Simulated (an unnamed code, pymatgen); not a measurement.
# LuVGe2: calculated diffraction lines

Space group Cmcm (no. 63), a = 3.9273 Å, b = 20.2815 Å, c = 3.8432 Å.

| site | atom | x | y | z |
| --- | --- | --- | --- | --- |
| 4c | Lu | 0 | 0.0877 | 1/4 |
| 4c | Ge | 0 | 0.4598 | 1/4 |
| 4c | Ge | 1/2 | 0.2511 | 1/4 |
| 4c | V | 0 | 0.3363 | 1/4 |

The structure is made up (other elements in a known structure type) and was relaxed with DFT (PBE) in that symmetry; it need not be stable.

Predict the lines for neutrons of λ = 1.494 Å, 0° to 65° (lines of intensity 0.5 or more), with no thermal factor.

```tsv
2θ (°)	d (Å)	I	hkl
8.449	10.1408	5.1	020
16.944	5.0704	15.7	040
22.342	3.8557	0.6	110
23.994	3.5937	1.6	021
25.415	3.3959	10.0	130
25.534	3.3803	22.7	060
30.704	2.8215	10.6	150
31.857	2.7219	1.9	111
34.140	2.5448	100.0	131
34.232	2.5382	10.7	061
37.373	2.3315	1.6	170
38.348	2.2744	1.3	151
41.340	2.1162	14.6	081
43.224	2.0282	3.3	0 10 0
44.016	1.9934	18.0	171
44.718	1.9637	18.8	200
44.937	1.9546	3.5	190
45.753	1.9216	18.1	002
48.151	1.8311	4.5	240
49.130	1.7969	4.3	042
49.222	1.7937	6.7	0 10 1
50.778	1.7422	9.1	191
51.379	1.7232	0.8	221
52.200	1.6980	12.5	260
52.460	1.6901	1.1	0 12 0
53.060	1.6724	5.3	132
53.124	1.6705	12.1	062
53.176	1.6690	10.5	1 11 0
56.112	1.5882	7.3	152
57.497	1.5531	8.7	261
58.413	1.5309	8.8	1 11 1
60.498	1.4829	1.4	172
62.022	1.4499	7.7	1 13 0
62.081	1.4487	4.4	0 14 0
62.524	1.4394	14.7	281
63.943	1.4108	3.5	2 10 0
64.758	1.3949	3.4	0 10 2
```

The strongest lines are 131 at 34.14°, 060 at 25.53° and 200 at 44.72°. Calculated with pymatgen: kinematic powder neutron diffraction, constant wavelength, bound coherent scattering lengths of natural elements, Lorentz factor 1/(sin² θ cos θ), nuclear scattering alone.

Intensity goes as |F|² × multiplicity × Lorentz factor, with F = Σ b exp(−B s²) × Σ exp 2πi(hx + ky + lz) over the elements, s = sin θ/λ (b in fm):

| hkl | s (Å⁻¹) | Lu: b·T × phase sum | Ge: b·T × phase sum | V: b·T × phase sum | abs F | m | L | I |
| --- | --- | --- | --- | --- | --- | --- | --- | --- |
| 131 | 0.196 | 7.21 × (-3.99) | 8.19 × (-6.75) | -0.38 × (-0.23) | 83.9 | 8 | 12.1 | 100.0 |
| 150 | 0.177 | 7.21 × (-3.70) | 8.19 × (-1.08) | -0.38 × (-1.67) | 34.9 | 4 | 14.8 | 10.6 |
| 061 | 0.197 | 7.21 × (0.65) | 8.19 × (4.16) | -0.38 × (-0.45) | 38.9 | 4 | 12.1 | 10.7 |

For 131, |F| is 88 % of what all atoms in phase would give; for 150 it is 36 %.

Measured cost of the runs behind these results (LuVGe2), all on 4 threads of Arm Neoverse V2, shared host:

| program | run | level | atoms | k-mesh | cutoff | wall time |
| --- | --- | --- | --- | --- | --- | --- |
| pymatgen | neutron powder pattern | – | – | – | – | 1.1 s |
| unnamed code | cell relaxation | PBE, spin-polarised | 8 | 7×7×7 | 420 eV | 12 min |

[Logs are printed without paths, hosts, clocks, repeated set-up lines and the standing remarks that a program may print on its own settings, such as how far it seeks lower states.]

[A formula made up here can match a known compound.]
